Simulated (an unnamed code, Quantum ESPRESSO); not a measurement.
# 1T-CaBr2, layer by layer, part 4 of 7

Aim: screening, gap and ionisation potential of 1T-CaBr2 against the number of layers.

Quantum ESPRESSO 7.5; plane-wave DFT, RPBE, GBRV ultrasoft pseudopotentials made under PBE; geometry by the unnamed code with PAW datasets.

So far. Step 6 (Electrostatic potential, 1 layer): The slope in the vacuum is 0.100 eV/Å for an applied 0.10 V/Å, as it should be. Step 7 (Band structure, 1 layer: no field): Along this path the valence top lies between K and Γ and the conduction bottom at M.

## (9) Relaxation with the unnamed code, 2 layers

Level of this step: plane-wave DFT, PBE-D3(BJ), unnamed-code PAW (unnamed code).

System of this step: 1T-CaBr2, 2 layers, AA stacking. The cell holds 6 atoms: 4 Br and 2 Ca. Cell: a = 4.270 Å, b = 4.270 Å, c = 26.348 Å, α = 90.0°, β = 90.0°, γ = 120.0°. It derives from CaBr2. Vacuum lies along c.

File input.yaml:

```yaml
crystal:
  lattice:
    - [4.27, 0.0, 0.0]
    - [-2.135, 3.6979284742, 0.0]
    - [0.0, 0.0, 26.3478500863]
  atoms:
    - { symbol: Br, position: [0.6666666667, 0.3333333333, 0.3226069669] }
    - { symbol: Ca, position: [0.0, 0.0, 0.3799916308] }
    - { symbol: Br, position: [0.3333333333, 0.6666666667, 0.4373762947] }
    - { symbol: Br, position: [0.6666666667, 0.3333333333, 0.5626237053] }
    - { symbol: Ca, position: [0.0, 0.0, 0.6200083692] }
    - { symbol: Br, position: [0.3333333333, 0.6666666667, 0.6773930331] }
kpoints:
  mp_grid: { grid: [6, 6, 1] }
hamiltonian:
  xc: pbe
  dispersion: d3bj
scf:
  occupations: { method: fermi_dirac, width: 0.05 }
  convergence: { dr2_threshold: 1.0e-08 }
efield:
  axis: 3
  dipole_correction: true
  ramp_position: 0.97
  ramp_width: 0.04
relax:
  f_tol: 0.01
  cell: { fix: [c, alpha, beta] }
output:
  write_potential: true
  write_density: true
  volumetric_format: npy
```

Started as:

```sh
dft run input.yaml --threads 4 --pin off --max-ram 8192MiB --backend cpu --events-out ev --progress --plain --runs-dir out
```

Numbers of over 12 decimals in the logs are rounded to 6 here.

What it wrote:

```text
[...]
Crystal: 6 atoms, lattice volume = 416.037 Å³
Basis set: ecut = 420 eV, 8087 PW (Γ), exchange–correlation on 60×60×360 points (8 copies of the dense FFT grid, shifted against one another)
Bands: 30, of which v1, the nominal top of the filled ones, is band 24 counted from 1 (23 counted from 0)
Symmetry: 6 space group operations
k-points: 7 of 36 (time reversal used)
[...]
SCF iter   1: F=—  HF=-14780.018515 eV  |F-HF|=—  |Δ(HF+E_count)|=         —  Δρ=5.09e-4  dr2=4.13e-3  ethr=1.77e-3  p=-0.000 e·Å  D=-9.73e-5 V/Å  ΔV_dip=0.00 eV  dr2_dipole=2.08e-8  V_vac-E_F(+/−)=4.94/4.94 eV  ⟨swp⟩=16.6  Hψ=1626  notcnv=0
[...]
SCF iter   8: F=-14780.021940 eV  HF=-14780.021940 eV  |F-HF|=5.80e-10  |Δ(HF+E_count)|=   8.34e-9  Δρ=2.79e-7  dr2=7.18e-10  ethr=2.08e-11  p=0.000 e·Å  D=1.44e-7 V/Å  ΔV_dip=-0.00 eV  dr2_dipole=1.45e-13  V_vac-E_F(+/−)=4.95/4.95 eV  ⟨swp⟩=9.7  Hψ=1463  notcnv=0
SCF 1 converged in 8 iterations: F = -14780.021940 eV  dr2 = 7.18e-10
[...]
relax step   1: F+E_penalty+E_count = -14780.02194000 eV  Δ(F+E_penalty+E_count) = +0.000e0 eV  max|allowed force component| = 1.775e-1 eV/Å  Δτ_max = 0.0000 Å  P = +0.070 GPa  Ω = 416.037 Å³  fix = [c, alpha, beta]  reactions: c +0.279 GPa  (8 SCF iters, accepted)
Crystal: 6 atoms, lattice volume = 406.439 Å³
Basis set: ecut = 420 eV, 7895 PW (Γ), exchange–correlation on 60×60×360 points (8 copies of the dense FFT grid, shifted against one another)
[...]
SCF iter   7: F=-14780.028978 eV  HF=-14780.028978 eV  |F-HF|=1.68e-8  |Δ(HF+E_count)|=   2.57e-7  Δρ=1.36e-6  dr2=7.83e-9  ethr=2.08e-11  p=-0.000 e·Å  D=-3.65e-8 V/Å  ΔV_dip=0.00 eV  dr2_dipole=1.68e-14  V_vac-E_F(+/−)=5.09/5.09 eV  ⟨swp⟩=7.7  Hψ=1559  notcnv=0
SCF 2 converged in 7 iterations: F = -14780.028978 eV  dr2 = 7.83e-9
relax step   2: F+E_penalty+E_count = -14780.02897823 eV  Δ(F+E_penalty+E_count) = -7.038e-3 eV  max|allowed force component| = 2.262e-1 eV/Å  Δτ_max = 0.1918 Å  P = -0.251 GPa  Ω = 406.439 Å³  energy of the carried Pulay correction = +2.529e-4 eV  fix = [c, alpha, beta]  reactions: c -0.268 GPa  (7 SCF iters, accepted)
Crystal: 6 atoms, lattice volume = 409.124 Å³
Basis set: ecut = 420 eV, 7967 PW (Γ), exchange–correlation on 60×60×360 points (8 copies of the dense FFT grid, shifted against one another)
[...]
SCF iter   7: F=-14780.045041 eV  HF=-14780.045041 eV  |F-HF|=9.20e-9  |Δ(HF+E_count)|=   1.49e-7  Δρ=9.81e-7  dr2=4.49e-9  ethr=2.08e-11  p=0.000 e·Å  D=5.18e-8 V/Å  ΔV_dip=-0.00 eV  dr2_dipole=7.41e-15  V_vac-E_F(+/−)=5.05/5.05 eV  ⟨swp⟩=7.3  Hψ=1551  notcnv=0
SCF 3 converged in 7 iterations: F = -14780.045041 eV  dr2 = 4.49e-9
[...]
relax step   3: F+E_penalty+E_count = -14780.04504102 eV  Δ(F+E_penalty+E_count) = -1.606e-2 eV  max|allowed force component| = 1.229e-2 eV/Å  Δτ_max = 0.1215 Å  P = -0.108 GPa  Ω = 409.124 Å³  energy of the carried Pulay correction = +1.815e-4 eV  fix = [c, alpha, beta]  reactions: c -0.057 GPa  (7 SCF iters, accepted)
[...]
relax step   4: F+E_penalty+E_count = -14780.04597074 eV  Δ(F+E_penalty+E_count) = -9.297e-4 eV  max|allowed force component| = 1.082e-2 eV/Å  Δτ_max = 0.0134 Å  P = -0.080 GPa  Ω = 408.048 Å³  energy of the carried Pulay correction = +2.101e-4 eV  fix = [c, alpha, beta]  reactions: c -0.040 GPa  (6 SCF iters, accepted)
[...]
relax step   5: F+E_penalty+E_count = -14780.04695382 eV  Δ(F+E_penalty+E_count) = -9.831e-4 eV  max|allowed force component| = 1.397e-3 eV/Å  Δτ_max = 0.0102 Å  P = +0.000 GPa  Ω = 404.520 Å³  energy of the carried Pulay correction = +3.042e-4 eV  fix = [c, alpha, beta]  reactions: c -0.009 GPa  (6 SCF iters, accepted)
[...]
SCF iter   3: F=-14780.046626 eV  HF=-14780.046626 eV  |F-HF|=3.98e-9  |Δ(HF+E_count)|=   7.86e-8  Δρ=1.80e-6  dr2=3.34e-9  ethr=2.08e-11  p=0.000 e·Å  D=4.98e-8 V/Å  ΔV_dip=-0.00 eV  dr2_dipole=5.16e-15  V_vac-E_F(+/−)=5.06/5.06 eV  ⟨swp⟩=14.6  Hψ=1683  notcnv=0
SCF 6 converged in 3 iterations: F = -14780.046626 eV  dr2 = 3.34e-9
relax step   6: F+E_penalty+E_count = -14780.04662570 eV  Δ(F+E_penalty+E_count) = +3.281e-4 eV  max|allowed force component| = 1.406e-3 eV/Å  Δτ_max = 0.0000 Å  P = +0.001 GPa  Ω = 404.520 Å³  fix = [c, alpha, beta]  reactions: c -0.009 GPa  stress off target by 5.74e-3 GPa on what of the cell is left free  SCF on the basis re-selected at this cell (its energy is not comparable with the rows above)  (3 SCF iters)
basis re-selected at this cell: Δ(F+E_penalty+E_count) = +3.281e-4 eV, ΔP = +0.000 GPa vs the last step (what re-selecting the basis moved, of the pressure what is left beyond the Pulay correction that the steps carried, after the strain that the cell walked since its last selection, with what the two solves' SCF thresholds leave and, on support functions, any second-order correction that the steps lacked; it is no m [...]
WARN: The output density's exchange-correlation potential varies sharply where the density is thin. Do not read a vacuum level from v_tot or v_xc, or from such a field of the output density. On a cell that repeats whose density bears no net charge and no dipole along the vacuum's axis use v_es (v_loc + v_h of the components); under efield.dipole_correction with no amplitude use v_es + v_field, which holds any externa [...]
SCF converged after 3 iterations
Free energy (F): -14780.046626 eV
[...]
Internal energy: -14780.046626 eV  (E = F + TS)
E sigma→0 (E₀):  -14780.046626 eV
Fermi energy:    -0.495020 eV
Dipole field:    D = -0.000000 V/Å  (p = -0.000000 e·Å, saw-weighted, corrected)
Work function:   Φ+ = 5.0623 eV   Φ− = 5.0623 eV
[...]
--- Forces (eV/Å), atoms counted from 1 ---
  atom   1  Br    -0.00000000     0.00000000     0.00140194
  atom   2  Ca     0.00000000    -0.00000000     0.00102646
  atom   3  Br     0.00000000    -0.00000000    -0.00138106
  atom   4  Br    -0.00000000     0.00000000     0.00138486
  atom   5  Ca    -0.00000000     0.00000000    -0.00102626
  atom   6  Br     0.00000000    -0.00000000    -0.00140587
  max |Σ_I F_I| component: 7.13e-8 eV/Å
--- Stress (GPa, compression-positive) ---
        0.005743       0.000000       0.000000
        0.000000       0.005743      -0.000000
        0.000000      -0.000000      -0.009030
  P = ⅓ Tr σ = 0.0008 GPa (0.008 kbar)
--- Band table (eV; the first three rows and the last of 7) ---
  k-point 0: bands = [... 20 lower, -3.0656, -3.0015, -3.0015, -2.9029, 2.2076, 2.5602, 2.7030, 2.7030, ... 2 higher]
  k-point 1: bands = [... 20 lower, -3.2142, -3.1681, -3.1290, -2.8909, 2.3928, 2.4755, 2.9827, 3.0099, ... 2 higher]
  k-point 2: bands = [... 20 lower, -3.4809, -3.3810, -3.3020, -3.1250, 2.0259, 2.1342, 3.3827, 3.4460, ... 2 higher]
  k-point 6: bands = [... 20 lower, -3.6706, -3.6706, -3.4442, -3.4442, 2.9433, 3.1078, 3.1668, 3.1668, ... 2 higher]
--- Relaxed structure (5 steps of the walk, 5 accepted, 1 SCFs on fresh bases) ---
[...]
cell:  # Å, volume = 404.5198 Å³
    - [4.210484, 0.0, 0]
    - [-2.105242, 3.646386, 0]
    - [0, 0, 26.3478500863]
  atoms:
    - { symbol: Br, position: [0.666667, 0.333333, 0.320924] }
    - { symbol: Ca, position: [8.424026531401811e-19, 0, 0.380914] }
    - { symbol: Br, position: [0.333333, 0.666667, 0.440652] }
    - { symbol: Br, position: [0.666667, 0.333333, 0.559348] }
    - { symbol: Ca, position: [-8.424032777523343e-19, 0, 0.619086] }
    - { symbol: Br, position: [0.333333, 0.666667, 0.679076] }
```

The job ended after 19 s (4 threads of Arm Neoverse N1, shared host; peak memory 0.65 GiB; 74 s of CPU time).

Relaxation path:

```
step  energy less that of the first step (eV)  largest force component (eV/Å)  pressure (GPa)  volume (Å³)
   1                                   0.0000                          0.1775            0.07       416.04
   2                                  -0.0070                          0.2262           -0.25       406.44
   3                                  -0.0231                          0.0123           -0.11       409.12
   4                                  -0.0240                          0.0108           -0.08       408.05
   5                                  -0.0250                          0.0014            0.00       404.52
  6*                                  -0.0247                          0.0014            0.00       404.52
```

Relaxation steps marked * repeat the geometry before them on a plane-wave basis chosen anew for their cell, so energy and pressure can jump there.

```
cell as run  before  after  change
      a (Å)   4.270  4.210  -1.4 %
      b (Å)   4.270  4.210  -1.4 %
```

The atoms that moved most (Å, along periodic axes as changes of fractional coordinates times the final cell, across vacuum about the mean position):

```
atom     dx     dy      dz  length
 Br4  0.000  0.000  -0.086   0.086
 Br3  0.000  0.000   0.086   0.086
 Br6  0.000  0.000   0.044   0.044
 Br1  0.000  0.000  -0.044   0.044
 Ca5  0.000  0.000  -0.024   0.024
 Ca2  0.000  0.000   0.024   0.024
```

The relaxed structure:

```cif
data_structure
_symmetry_space_group_name_H-M 'P 1'
_symmetry_Int_Tables_number 1
_cell_length_a 4.2105
_cell_length_b 4.2105
_cell_length_c 26.3479
_cell_angle_alpha 90.000
_cell_angle_beta 90.000
_cell_angle_gamma 120.000
_cell_volume 404.52
loop_
_atom_site_label
_atom_site_type_symbol
_atom_site_fract_x
_atom_site_fract_y
_atom_site_fract_z
_atom_site_occupancy
Br1 Br 0.66667 0.33333 0.32092 1
Ca2 Ca 0.00000 0.00000 0.38091 1
Br3 Br 0.33333 0.66667 0.44065 1
Br4 Br 0.66667 0.33333 0.55935 1
Ca5 Ca 0.00000 0.00000 0.61909 1
Br6 Br 0.33333 0.66667 0.67908 1
```

Read from the output:

- free energy: -14780.0466 eV
- Fermi energy: -0.4950 eV
- gap by band count: 4.755 eV
- dipole along the normal: -4.06e-8 e·Å
- vacuum level at the upper face over a Fermi level inside the gap: 5.062 eV
- vacuum level at the lower face over a Fermi level inside the gap: 5.062 eV

## (10) Ground state, 2 layers: no field

Level of this step: plane-wave DFT, RPBE, GBRV ultrasoft pseudopotentials made under PBE (Quantum ESPRESSO 7.5). input_dft overrides the functional of the files.

File n2.f0.in:

```
&control
  prefix = 'n2.f0'
  outdir = './out'
  pseudo_dir = './pseudo'
  calculation = 'scf'
  tprnfor = .true.
  tefield = .true.
  dipfield = .true.
/
&system
  ibrav = 0
  nat = 6
  ntyp = 2
  ecutwfc = 40
  ecutrho = 200
  input_dft = 'rpbe'
  occupations = 'smearing'
  smearing = 'fd'
  degauss = 0.004
  edir = 3
  emaxpos = 0.97
  eopreg = 0.04
  eamp = 0.0
  nbnd = 28
/
&electrons
  conv_thr = 1e-09
  mixing_beta = 0.4
  electron_maxstep = 120
  mixing_mode = 'plain'
/
ATOMIC_SPECIES
  Br  79.9040  br_pbe_v1.4.uspp.F.UPF
  Ca  40.0780  ca_pbe_v1.uspp.F.UPF
CELL_PARAMETERS angstrom
  4.21048373320996 0.00000000000000 -0.00000000000000
  -2.10524186660498 3.64638587518097 -0.00000000000000
  -0.00000000000000 -0.00000000000000 26.34785008630000
ATOMIC_POSITIONS crystal
  Br  0.666666666667 0.333333333333 0.320923950505
  Ca  0.000000000000 0.000000000000 0.380913890965
  Br  0.333333333333 0.666666666667 0.440651616106
  Br  0.666666666667 0.333333333333 0.559348383098
  Ca  -0.000000000000 -0.000000000000 0.619086108351
  Br  0.333333333333 0.666666666667 0.679076050975
K_POINTS automatic
  6 6 1 0 0 0
```

Started as:

```sh
OMP_NUM_THREADS=1 mpirun -n 4 pw.x -nk 2 -in n2.f0.in > n2.f0.out
```

What it wrote:

```text
[banner, memory and clock lines left out]
Program PWSCF v.7.5 starts
[...]
number of electrons       =        48.00
     number of Kohn-Sham states=           28
     kinetic-energy cutoff     =      40.0000  Ry
     charge density cutoff     =     200.0000  Ry
[...]
number of k points=    20  Fermi-Dirac smearing, width (Ry)=  0.0040
[...]
Dense  grid:   130167 G-vectors     FFT dimensions: (  36,  36, 225)
[...]
negative rho (up, down):  2.466E-04 0.000E+00
[...]
Starting wfcs are   36 randomized atomic wfcs
[...]
negative rho (up, down):  1.164E-04 0.000E+00
[...]
estimated scf accuracy    <       0.10279417 Ry
[...]
negative rho (up, down):  7.004E-05 0.000E+00
[...]
estimated scf accuracy    <       0.01619930 Ry
[...]
negative rho (up, down):  9.165E-05 0.000E+00
[...]
estimated scf accuracy    <       0.00216982 Ry
[...]
negative rho (up, down):  6.354E-05 0.000E+00
[...]
estimated scf accuracy    <       0.00013026 Ry
[...]
negative rho (up, down):  5.437E-05 0.000E+00
[...]
estimated scf accuracy    <       0.00003335 Ry
[...]
negative rho (up, down):  5.383E-05 0.000E+00
[...]
estimated scf accuracy    <       0.00002810 Ry
[...]
negative rho (up, down):  5.548E-05 0.000E+00
[...]
estimated scf accuracy    <       0.00000089 Ry
[...]
negative rho (up, down):  5.728E-05 0.000E+00
[...]
estimated scf accuracy    <       0.00000030 Ry
[...]
negative rho (up, down):  5.863E-05 0.000E+00
[...]
estimated scf accuracy    <       0.00000014 Ry
[...]
negative rho (up, down):  5.952E-05 0.000E+00
[...]
Total length         47.7986 bohr
[...]
estimated scf accuracy    <       0.00000001 Ry
[...]
negative rho (up, down):  6.096E-05 0.000E+00
[...]
Computed dipole along edir(3) :
        Dipole                0.0000 Ry au,          0.0000 Debye
        Dipole field          0.0000 Ry au,
        Potential amp.       -0.0000 Ry
        Total length         47.7986 bohr
[...]
the Fermi energy is    -1.4458 ev
!    total energy              =    -338.51256901 Ry
     estimated scf accuracy    <          5.7E-10 Ry
     smearing contrib. (-TS)   =      -0.00000000 Ry
     internal energy E=F+TS    =    -338.51256901 Ry
[...]
one-electron contribution =   -1439.97220234 Ry
     hartree contribution      =     725.29821198 Ry
     xc contribution           =    -129.02871011 Ry
     ewald contribution        =     505.19013145 Ry
     electric field correction =       0.00000000 Ry
     convergence has been achieved in  11 iterations
     negative rho (up, down):  6.096E-05 0.000E+00
[...]
Total force =     0.014111     Total SCF correction =     0.000045
[...]
```

Read from the output:

- free energy: -4605.6981 eV
- Fermi energy: -1.446 eV
- dipole along the normal: 0 e·Å
- valence top, on the run's zero: -2.809 eV
- conduction bottom, on the run's zero: 2.087 eV
- gap by band count: 4.896 eV

## (11) Potential by pp.x, 2 layers

File n2.f0.pot.in:

```
&inputpp
  prefix = 'n2.f0'
  outdir = './out'
  filplot = 'n2.f0.pot.dat'
  plot_num = 11
/
```

Started as:

```sh
OMP_NUM_THREADS=1 mpirun -n 4 pp.x -in n2.f0.pot.in > n2.f0.pot.out
```

Read from the output:

```
slope of the potential above                                          : 2.49e-5 eV/Å
upper vacuum line continued to the top atoms, over the valence top    : 7.405 eV
slope of the potential below                                          : -8.86e-6 eV/Å
lower vacuum line continued to the bottom atoms, over the valence top : 7.406 eV
vacuum level at the upper face over the valence top of the mesh       : 7.406 eV
vacuum level at the lower face over the valence top of the mesh       : 7.406 eV
```

## (12) SCF with pw.x, 2 layers: field 0.1 V/Å

n2.f1.in, as its differences from the input of step 10:

```diff
@@ -1,3 +1,3 @@
 &control
-  prefix = 'n2.f0'
+  prefix = 'n2.f1'
   outdir = './out'
@@ -22,3 +22,3 @@
   eopreg = 0.04
-  eamp = 0.0
+  eamp = 0.00194469
   nbnd = 28
@@ -30,2 +30,3 @@
   mixing_mode = 'plain'
+  startingpot = 'file'
 /
```

Started as:

```sh
cp -r out/n2.f0.save out/n2.f1.save
OMP_NUM_THREADS=1 mpirun -n 4 pw.x -nk 2 -in n2.f1.in > n2.f1.out
```

What it wrote:

```text
[banner, memory and clock lines left out]
Program PWSCF v.7.5 starts
[...]
number of electrons       =        48.00
     number of Kohn-Sham states=           28
     kinetic-energy cutoff     =      40.0000  Ry
     charge density cutoff     =     200.0000  Ry
[...]
number of k points=    20  Fermi-Dirac smearing, width (Ry)=  0.0040
[...]
Dense  grid:   130167 G-vectors     FFT dimensions: (  36,  36, 225)
[...]
The initial density is read from file :
[...]
negative rho (up, down):  6.096E-05 0.000E+00
[...]
Starting wfcs are   36 randomized atomic wfcs
[...]
negative rho (up, down):  6.061E-05 0.000E+00
[...]
estimated scf accuracy    <       0.00268619 Ry
[...]
negative rho (up, down):  6.066E-05 0.000E+00
[...]
estimated scf accuracy    <       0.00063878 Ry
[...]
negative rho (up, down):  6.082E-05 0.000E+00
[...]
estimated scf accuracy    <       0.00001411 Ry
[...]
negative rho (up, down):  6.085E-05 0.000E+00
[...]
estimated scf accuracy    <       0.00001119 Ry
[...]
negative rho (up, down):  6.087E-05 0.000E+00
[...]
estimated scf accuracy    <       0.00000181 Ry
[...]
negative rho (up, down):  6.092E-05 0.000E+00
[...]
estimated scf accuracy    <       0.00000002 Ry
[...]
negative rho (up, down):  6.092E-05 0.000E+00
[...]
estimated scf accuracy    <       0.00000004 Ry
[...]
negative rho (up, down):  6.093E-05 0.000E+00
[...]
estimated scf accuracy    <          3.8E-09 Ry
[...]
negative rho (up, down):  6.093E-05 0.000E+00
[...]
Computed dipole along edir(3) :
        Dipole                0.1348 Ry au,          0.3426 Debye
        Dipole field          0.0006 Ry au,
        E field amplitude [Ha a.u.]:  1.9447E-03
        Potential amp.        0.1266 Ry
        Total length         47.7986 bohr
[...]
the Fermi energy is    -1.4487 ev
!    total energy              =    -338.51283100 Ry
     estimated scf accuracy    <          9.5E-11 Ry
     smearing contrib. (-TS)   =      -0.00000000 Ry
     internal energy E=F+TS    =    -338.51283100 Ry
[...]
one-electron contribution =   -1439.97133613 Ry
     hartree contribution      =     725.29746789 Ry
     xc contribution           =    -129.02865363 Ry
     ewald contribution        =     505.19013145 Ry
     electric field correction =      -0.00044058 Ry
     convergence has been achieved in   9 iterations
     negative rho (up, down):  6.093E-05 0.000E+00
[...]
Total force =     0.014597     Total SCF correction =     0.000036
[...]
```

Read from the output:

| Item | Value |
| --- | --- |
| free energy | -4605.7017 eV |
| Fermi energy | -1.449 eV |
| dipole along the normal | 0.07133 e·Å |
| valence top, on the run's zero | -2.760 eV |
| conduction bottom, on the run's zero | 2.038 eV |
| gap by band count | 4.798 eV |

## (13) Electrostatic potential, 2 layers

File n2.f1.pot.in:

```
&inputpp
  prefix = 'n2.f1'
  outdir = './out'
  filplot = 'n2.f1.pot.dat'
  plot_num = 11
/
```

Started as:

```sh
OMP_NUM_THREADS=1 mpirun -n 4 pp.x -in n2.f1.pot.in > n2.f1.pot.out
```

This step gave:

```
slope of the potential above                                          : 0.1000 eV/Å
upper vacuum line continued to the top atoms, over the valence top    : 7.426 eV
slope of the potential below                                          : 0.09999 eV/Å
lower vacuum line continued to the bottom atoms, over the valence top : 7.323 eV
```

The slope in the vacuum is 0.100 eV/Å for an applied 0.10 V/Å, as it should be.

[end of part 4 of 7]

[Logs are printed without paths, hosts, clocks, repeated set-up lines and the standing remarks that a program may print on its own settings, such as how far it seeks lower states.]

[Hosts, paths, dates, database ids (printed as entryN), source tags and the programs' standing remarks are cut or masked in the printed files.]

[Maps of the electrostatic potential energy from the unnamed code leave out the sawtooth potential of an applied field or a dipole correction, so their vacuum need not be flat; planar profiles and work functions include it.]
